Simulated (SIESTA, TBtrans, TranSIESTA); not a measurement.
# Green-function transport: 7 atomic layers of CdS(001), S-terminated, between Au(100) leads (relaxed at zero bias, lead layers held), part 2 of 2

Which level of theory is enough for the transmission of 7 atomic layers of CdS(001), S-terminated, between Au(100) leads (relaxed at zero bias, lead layers held)? The current runs along the third cell vector; the first and last atoms are layers of the leads.

SIESTA 5.4.2, TranSIESTA 5.4.2 and TBtrans 5.4.2; PBE, numerical atomic orbitals (DZP), PseudoDojo norm-conserving files converted to PSML; other levels are named step by step (the session's first sound run).

So far, transmission at the Fermi level: step 5 (transmission at zero bias) 0.0188. Also open channels of the lead: step 5 1.92.

## 7. T(E) at 0 V, case periodic cell

This step: PBE, numerical atomic orbitals (DZP), PseudoDojo norm-conserving files converted to PSML; Hamiltonian of the periodic cell between leads' self-energies (TBtrans 5.4.2).

File TBT.fdf:

```
TS.Voltage 0 eV
TBT.HS DEV.TSHS
%block TBT.k
  12 0 0 0.0
  0 12 0 0.0
  0 0 1 0.0
%endblock TBT.k
%block TBT.Contour.line
  from -0.62 eV to 0.62 eV
  delta 0.04 eV
  method mid-rule
%endblock TBT.Contour.line
TBT.T.Bulk true
TBT.DOS.Gf true
TBT.T.Eig 0
TBT.Elecs.Eta 0.0001 eV
%include DEV.fdf
```

Command:

```sh
OMP_NUM_THREADS=1 mpirun -n 4 tbtrans TBT.fdf > periodic.tbt0.out
```

It took 3.8 min on 4 MPI ranks of Arm Neoverse V1, shared host; peak memory 0.21 GiB.

One spin. Table of transmission by energy, zero at the Fermi level:

```
energy (eV)  transmission
     -0.600        0.0245
     -0.560        0.0271
     -0.480        0.0212
     -0.440        0.0196
     -0.360        0.0184
     -0.320        0.0180
     -0.240        0.0174
     -0.200        0.0172
     -0.160        0.0171
     -0.080        0.0174
     -0.040        0.0177
      0.000        0.0180
      0.040        0.0183
      0.080        0.0186
      0.160        0.0195
      0.200        0.0199
      0.240        0.0205
      0.320        0.0218
      0.360        0.0225
      0.440        0.0242
      0.480        0.0252
      0.560        0.0275
      0.600        0.0289
```

The conductance is 0.0180 G0, 4.6 % under that of the case PBE, DZP. The thermopower is negative, since T(E) rises through the Fermi level. By hand: Mott's formula S = −(π²k²T/3e) d ln T/dE has the factor 7.33 µV/K × eV at 300 K; T(−0.05 eV) = 0.01764 and T(+0.05 eV) = 0.01836 give a slope of 0.401 per eV and S ≈ -2.94 µV/K, against -3.01 from the full integral. Per area that is a resistance of 0.125 Ω µm².

## 8. Self-consistent junction, 0 V, case basis SZP, periodic cell

This step: PBE, numerical atomic orbitals (SZP), PseudoDojo norm-conserving files converted to PSML; periodic run of the junction (SIESTA 5.4.2).

Changed here: basis SZP, periodic cell. A smaller basis is cheaper as a rule and a larger one more complete; the conductance shows what that is worth. The electrode was run again at this level first.

File DEV.fdf:

```
SystemLabel DEV
NumberOfAtoms 33
NumberOfSpecies 3
%block ChemicalSpeciesLabel
  1 79 Au
  2 16 S
  3 48 Cd
%endblock ChemicalSpeciesLabel
LatticeConstant 1.0 Ang
%block LatticeVectors
  4.170000 0.000000 0.000000
  0.000000 4.170000 0.000000
  0.000000 0.000000 36.710092
%endblock LatticeVectors
AtomicCoordinatesFormat Ang
%block AtomicCoordinatesAndAtomicSpecies
  0.000000 0.000000 1.042500 1
  2.085000 2.085000 1.042500 1
  2.085000 0.000000 3.127500 1
  0.000000 2.085000 3.127500 1
  0.000000 0.000000 5.212500 1
  2.085000 2.085000 5.212500 1
  2.085000 0.000000 7.297500 1
  0.000000 2.085000 7.297500 1
  -0.000000 -0.000000 9.306216 1
  2.085000 2.085000 9.300360 1
  2.085000 0.000000 11.227250 1
  -0.000000 2.085000 11.406106 1
  0.000000 0.000000 13.037435 2
  2.085000 0.000000 14.484714 3
  2.085000 2.085000 15.897964 2
  0.000000 2.085000 17.312181 3
  0.000000 -0.000000 18.726483 2
  2.085000 -0.000000 20.140274 3
  2.085000 2.085000 21.589938 2
  2.085000 -0.000000 23.402805 1
  -0.000000 2.085000 23.224601 1
  0.000000 -0.000000 25.337054 1
  2.085000 2.085000 25.331319 1
  2.085000 -0.000000 27.368304 1
  0.000000 2.085000 27.371021 1
  0.000000 0.000000 29.412592 1
  2.085000 2.085000 29.412592 1
  2.085000 0.000000 31.497592 1
  0.000000 2.085000 31.497592 1
  0.000000 0.000000 33.582592 1
  2.085000 2.085000 33.582592 1
  2.085000 0.000000 35.667592 1
  0.000000 2.085000 35.667592 1
%endblock AtomicCoordinatesAndAtomicSpecies
XC.Functional GGA
XC.Authors PBE
PAO.BasisSize SZP
PAO.EnergyShift 0.01 Ry
PAO.SplitNorm 0.15
Mesh.Cutoff 300 Ry
ElectronicTemperature 300 K
Spin non-polarized
MaxSCFIterations 200
SCF.MustConverge true
SCF.DM.Tolerance 0.0001
SCF.H.Tolerance 0.001 eV
SCF.Mixer.Method Pulay
SCF.Mixer.Weight 0.05
SCF.Mixer.History 10
WriteMullikenPop 1
%block kgrid.MonkhorstPack
  6 0 0 0.0
  0 6 0 0.0
  0 0 2 0.0
%endblock kgrid.MonkhorstPack
%block TS.Elecs
  Left
  Right
%endblock TS.Elecs
%block TS.Elec.Left
  HS ELEC.TSHS
  DM-init bulk
  chemical-potential Left
  semi-inf-direction -A3
  electrode-position 1
  bulk true
  Eta 0.0001 eV
  Out-of-core true
  tbt.Out-of-core false
%endblock TS.Elec.Left
%block TS.Elec.Right
  HS ELEC.TSHS
  DM-init bulk
  chemical-potential Right
  semi-inf-direction +A3
  electrode-position end -1
  bulk true
  Eta 0.0001 eV
  Out-of-core true
  tbt.Out-of-core false
%endblock TS.Elec.Right
%block TS.ChemPots
  Left
  Right
%endblock TS.ChemPots
%block TS.ChemPot.Left
  mu V/2
  contour.eq
    begin
      C-Left
      T-Left
    end
%endblock TS.ChemPot.Left
%block TS.Contour.C-Left
  part circle
  from -130.0 eV + V/2 to -10 kT + V/2
  points 40
  method g-legendre
%endblock TS.Contour.C-Left
%block TS.Contour.T-Left
  part tail
  from prev to inf
  points 10
  method g-fermi
%endblock TS.Contour.T-Left
%block TS.ChemPot.Right
  mu -V/2
  contour.eq
    begin
      C-Right
      T-Right
    end
%endblock TS.ChemPot.Right
%block TS.Contour.C-Right
  part circle
  from -130.0 eV - V/2 to -10 kT - V/2
  points 40
  method g-legendre
%endblock TS.Contour.C-Right
%block TS.Contour.T-Right
  part tail
  from prev to inf
  points 10
  method g-fermi
%endblock TS.Contour.T-Right
TS.Elecs.Neglect.Principal true
TS.Contours.Eq.Pole 2.5 eV
%block TS.Contours.nEq
  neq
%endblock TS.Contours.nEq
%block TS.Contour.nEq.neq
  part line
  from -|V|/2 - 5 kT to |V|/2 + 5 kT
  delta 0.02 eV
  method mid-rule
%endblock TS.Contour.nEq.neq
Diag.ParallelOverK true
SaveElectrostaticPotential true
DM.UseSaveDM true
SolutionMethod diagon
TS.HS.Save true
```

Command:

```sh
OMP_NUM_THREADS=1 mpirun -n 4 siesta DEV.fdf > szp.scf0.out
```

It took 2.2 min on 4 MPI ranks; peak memory 1.1 GiB.

Counted from each run's Fermi level, the end layer's on-site energies lie 0.025 eV from those of the bulk electrode, a small step on average. The largest force on an atom between the electrode layers is 0.52 eV/Å.

## 9. T(E) at 0 V, case basis SZP, periodic cell

This step: PBE, numerical atomic orbitals (SZP), PseudoDojo norm-conserving files converted to PSML; Hamiltonian of the periodic cell between leads' self-energies (TBtrans 5.4.2).

TBT.fdf is that of step 7.

Command:

```sh
OMP_NUM_THREADS=1 mpirun -n 4 tbtrans TBT.fdf > szp.tbt0.out
```

Run time: 78 s. Hardware: 4 MPI ranks; peak memory 0.2 GiB.

One spin. Table of transmission by energy, zero at the Fermi level:

energy (eV), transmission and a bar from the least value:
```
   -0.600     0.0189 ##############################
   -0.560     0.0160 ##################
   -0.520     0.0146 #############
   -0.480     0.0137 #########
   -0.440     0.0132 #######
   -0.400     0.0129 #####
   -0.360     0.0125 ####
   -0.320     0.0122 ###
   -0.280     0.0120 ##
   -0.240     0.0118 #
   -0.200     0.0117 
   -0.160     0.0116 
   -0.120     0.0117 
   -0.080     0.0118 #
   -0.040     0.0119 #
    0.000     0.0120 ##
    0.040     0.0121 ##
    0.080     0.0122 ###
    0.120     0.0124 ###
    0.160     0.0126 ####
    0.200     0.0129 #####
    0.240     0.0131 ######
    0.280     0.0134 ########
    0.320     0.0138 #########
    0.360     0.0141 ###########
    0.400     0.0146 ############
    0.440     0.0150 ##############
    0.480     0.0155 ################
    0.520     0.0160 ##################
    0.560     0.0167 #####################
    0.600     0.0174 ########################
```

The conductance is 0.0120 G0, 0.64 times that of the case PBE, DZP. The thermopower is negative, since T(E) rises through the Fermi level. Per area that is a resistance of 0.187 Ω µm².

## 10. The junction at zero bias, case functional LDA, periodic cell

This step: LDA, numerical atomic orbitals (DZP), PseudoDojo norm-conserving files converted to PSML; periodic run of the junction (SIESTA 5.4.2).

Changed here: functional LDA, periodic cell. The functional moves the levels of the channel against the Fermi level. The electrode was run again at this level first.

DEV.fdf, as its differences from that of step 8:

```diff
@@ -50,5 +50,5 @@
 %endblock AtomicCoordinatesAndAtomicSpecies
-XC.Functional GGA
-XC.Authors PBE
-PAO.BasisSize SZP
+XC.Functional LDA
+XC.Authors PW92
+PAO.BasisSize DZP
 PAO.EnergyShift 0.01 Ry
```

Command:

```sh
OMP_NUM_THREADS=1 mpirun -n 4 siesta DEV.fdf > lda.scf0.out
```

Wall time 4.9 min (4 MPI ranks); peak memory 1.2 GiB.

Counted from each run's Fermi level, the end layer's on-site energies lie 0.022 eV from those of the bulk electrode, a small step on average. The largest force on an atom between the electrode layers is 0.37 eV/Å.

## 11. Transmission at zero bias, case functional LDA, periodic cell

This step: LDA, numerical atomic orbitals (DZP), PseudoDojo norm-conserving files converted to PSML; Hamiltonian of the periodic cell between leads' self-energies (TBtrans 5.4.2).

TBT.fdf is that of step 9.

Command:

```sh
OMP_NUM_THREADS=1 mpirun -n 4 tbtrans TBT.fdf > lda.tbt0.out
```

Elapsed: 3.8 min, on 4 MPI ranks; peak memory 0.21 GiB.

One spin. Table of transmission by energy, zero at the Fermi level:

energy (eV), transmission and a bar from the least value:
```
   -0.600     0.0354 #################
   -0.560     0.0302 ########
   -0.520     0.0361 ##################
   -0.480     0.0369 ###################
   -0.440     0.0309 #########
   -0.400     0.0284 ######
   -0.360     0.0271 ###
   -0.320     0.0263 ##
   -0.280     0.0257 #
   -0.240     0.0254 #
   -0.200     0.0251 
   -0.160     0.0250 
   -0.120     0.0255 #
   -0.080     0.0258 #
   -0.040     0.0261 ##
    0.000     0.0265 ###
    0.040     0.0270 ###
    0.080     0.0276 ####
    0.120     0.0282 #####
    0.160     0.0289 ######
    0.200     0.0297 ########
    0.240     0.0305 #########
    0.280     0.0315 ##########
    0.320     0.0325 ############
    0.360     0.0336 ##############
    0.400     0.0349 ################
    0.440     0.0363 ##################
    0.480     0.0378 #####################
    0.520     0.0395 #######################
    0.560     0.0414 ##########################
    0.600     0.0436 ##############################
```

The conductance is 0.0266 G0, 41 % over that of the case PBE, DZP. The thermopower is negative, since T(E) rises through the Fermi level. By hand: Mott's formula S = −(π²k²T/3e) d ln T/dE has the factor 7.33 µV/K × eV at 300 K; T(−0.05 eV) = 0.02605 and T(+0.05 eV) = 0.02716 give a slope of 0.417 per eV and S ≈ -3.06 µV/K, against -3.10 from the full integral. Per area that is a resistance of 0.0844 Ω µm².

## 12. The junction at zero bias

This step: PBE, numerical atomic orbitals (DZP), PseudoDojo norm-conserving files converted to PSML; periodic run of the junction (SIESTA 5.4.2).

 The transverse mesh named in this case acts in the transmission step alone.

DEV.fdf, as its differences from that of step 10:

```diff
@@ -50,4 +50,4 @@
 %endblock AtomicCoordinatesAndAtomicSpecies
-XC.Functional LDA
-XC.Authors PW92
+XC.Functional GGA
+XC.Authors PBE
 PAO.BasisSize DZP
```

Command:

```sh
OMP_NUM_THREADS=1 mpirun -n 4 siesta DEV.fdf > dense.scf0.out
```

Wall time 4.5 min (4 MPI ranks); peak memory 1.2 GiB.

Counted from each run's Fermi level, the end layer's on-site energies lie 0.018 eV from those of the bulk electrode, a small step on average.

## 13. T(E) at 0 V

This step: PBE, numerical atomic orbitals (DZP), PseudoDojo norm-conserving files converted to PSML; Hamiltonian of the periodic cell between leads' self-energies (TBtrans 5.4.2).

TBT.fdf, as its differences from that of step 11:

```diff
@@ -3,4 +3,4 @@
 %block TBT.k
-  12 0 0 0.0
-  0 12 0 0.0
+  24 0 0 0.0
+  0 24 0 0.0
   0 0 1 0.0
```

Command:

```sh
OMP_NUM_THREADS=1 mpirun -n 4 tbtrans TBT.fdf > dense.tbt0.out
```

Run time: 15 min. Hardware: 4 MPI ranks; peak memory 0.22 GiB.

One spin. Transmission against energy, zero at the Fermi level:

```
energy (eV)  transmission
     -0.600        0.0261
     -0.560        0.0264
     -0.520        0.0234
     -0.480        0.0223
     -0.440        0.0208
     -0.400        0.0192
     -0.360        0.0184
     -0.320        0.0180
     -0.280        0.0177
     -0.240        0.0175
     -0.200        0.0173
     -0.160        0.0172
     -0.120        0.0172
     -0.080        0.0173
     -0.040        0.0174
      0.000        0.0175
      0.040        0.0178
      0.080        0.0180
      0.120        0.0183
      0.160        0.0188
      0.200        0.0193
      0.240        0.0201
      0.280        0.0209
      0.320        0.0217
      0.360        0.0225
      0.400        0.0233
      0.440        0.0242
      0.480        0.0254
      0.520        0.0266
      0.560        0.0279
      0.600        0.0294
```

The conductance is 0.0176 G0, 6.8 % under that of the case PBE, DZP. The thermopower is negative, since T(E) rises through the Fermi level. Per area that is a resistance of 0.128 Ω µm².

## 14. Levels compared

This step: transmission of one junction over levels of basis, functional and code, with cost (SIESTA post-processed).

The levels are set side by side. They share one geometry, unless a row names other leads, so they differ by the settings that each row names.

Times from shared hosts. Ladder, by row:

```
                                 level  program  T at E_F, sum over listed spins  conductance (G0)  r.m.s. of T(E) from the first row  core-minutes, all zero-bias steps
                              PBE, DZP  TBtrans                          0.01883           0.01886                                  0                              47.27
                         periodic cell  TBtrans                          0.01797           0.01799                            0.00167                              35.24
              basis SZP, periodic cell  TBtrans                          0.01196           0.01198                           0.008798                              14.57
         functional LDA, periodic cell  TBtrans                          0.02655            0.0266                           0.009286                              35.78
periodic cell, transverse k mesh 24×24  TBtrans                          0.01755           0.01758                           0.001762                              79.65
```

1e-10 stands for smaller values and for energies where a level's lead has no channel. Table of transmission by energy, zero at the Fermi level:

```
energy (eV)  PBE, DZP  periodic cell  basis SZP, periodic cell  functional LDA, periodic cell  periodic cell, transverse k mesh …
     -0.600    0.0244         0.0245                    0.0189                         0.0354                              0.0261
     -0.560    0.0258         0.0271                    0.0160                         0.0302                              0.0264
     -0.520    0.0227         0.0245                    0.0146                         0.0361                              0.0234
     -0.480    0.0203         0.0212                    0.0137                         0.0369                              0.0223
     -0.440    0.0191         0.0196                    0.0132                         0.0309                              0.0208
     -0.360    0.0182         0.0184                    0.0125                         0.0271                              0.0184
     -0.280    0.0177         0.0176                    0.0120                         0.0257                              0.0177
     -0.240    0.0176         0.0174                    0.0118                         0.0254                              0.0175
     -0.200    0.0176         0.0172                    0.0117                         0.0251                              0.0173
     -0.120    0.0177         0.0171                    0.0117                         0.0255                              0.0172
     -0.040    0.0185         0.0177                    0.0119                         0.0261                              0.0174
      0.000    0.0188         0.0180                    0.0120                         0.0265                              0.0175
      0.040    0.0192         0.0183                    0.0121                         0.0270                              0.0178
      0.120    0.0202         0.0190                    0.0124                         0.0282                              0.0183
      0.200    0.0215         0.0199                    0.0129                         0.0297                              0.0193
      0.240    0.0222         0.0205                    0.0131                         0.0305                              0.0201
      0.280    0.0229         0.0211                    0.0134                         0.0315                              0.0209
      0.360    0.0248         0.0225                    0.0141                         0.0336                              0.0225
      0.440    0.0269         0.0242                    0.0150                         0.0363                              0.0242
      0.480    0.0281         0.0252                    0.0155                         0.0378                              0.0254
      0.520    0.0294         0.0263                    0.0160                         0.0395                              0.0266
      0.600    0.0324         0.0289                    0.0174                         0.0436                              0.0294
```

## 15. What came out

- conductance, PBE, DZP: 0.0189 G₀
- conductance, periodic cell: 0.0180 G₀
- conductance, basis SZP, periodic cell: 0.0120 G₀
- conductance, functional LDA, periodic cell: 0.0266 G₀
- conductance, periodic cell, transverse k mesh 24×24: 0.0176 G₀
- largest force component left on a free atom in the relaxation shown, at its settings: 0.0657 eV/Å

**Reading.** The conductance is 0.0189 G0 by PBE, DZP and spans 0.0120 (basis SZP, periodic cell) to 0.0266 G0 (functional LDA, periodic cell) over the 5 levels of the ladder counted here; side tests aren't counted. So the choice decides the result. In the case PBE, DZP the junction passes 0.98 % of what the lead's channels allow. Among rungs that give a conductance the cost spans 15 to 80 core-minutes on shared hosts, where costs within about 30 % count as alike and the number of cycles enters too; among the ladder's rungs the cheapest within 10 % of the conductance by PBE, DZP is periodic cell, a match at the Fermi level that need not hold over the whole curve. T(E) is not on one transverse mesh throughout (12×12 and 24×24), so differences between cases hold the meshes' errors too. TranSIESTA warns that the electrodes have fewer than the 20 k-points along the current that it recommends. The first level has open boundaries; rungs on a periodic cell are best compared with each other, since against an open run the change of boundary enters too. The barrier is strained to the lead's lattice, with one termination and registry; semilocal functionals give it too small a gap. Spin-orbit coupling is left out. Of the session's 17 records, 4 are not shown: repeated electrode runs and relaxations, cycles of the same form as earlier ones, some side tests of settings, or summaries that rest on unsound runs.

[Logs are printed without paths, hosts, clocks, repeated set-up lines and the standing remarks that a program may print on its own settings, such as how far it seeks lower states.]

[Hosts, paths, dates, database ids (printed as entryN), source tags and the programs' standing remarks are cut or masked in the printed files.]
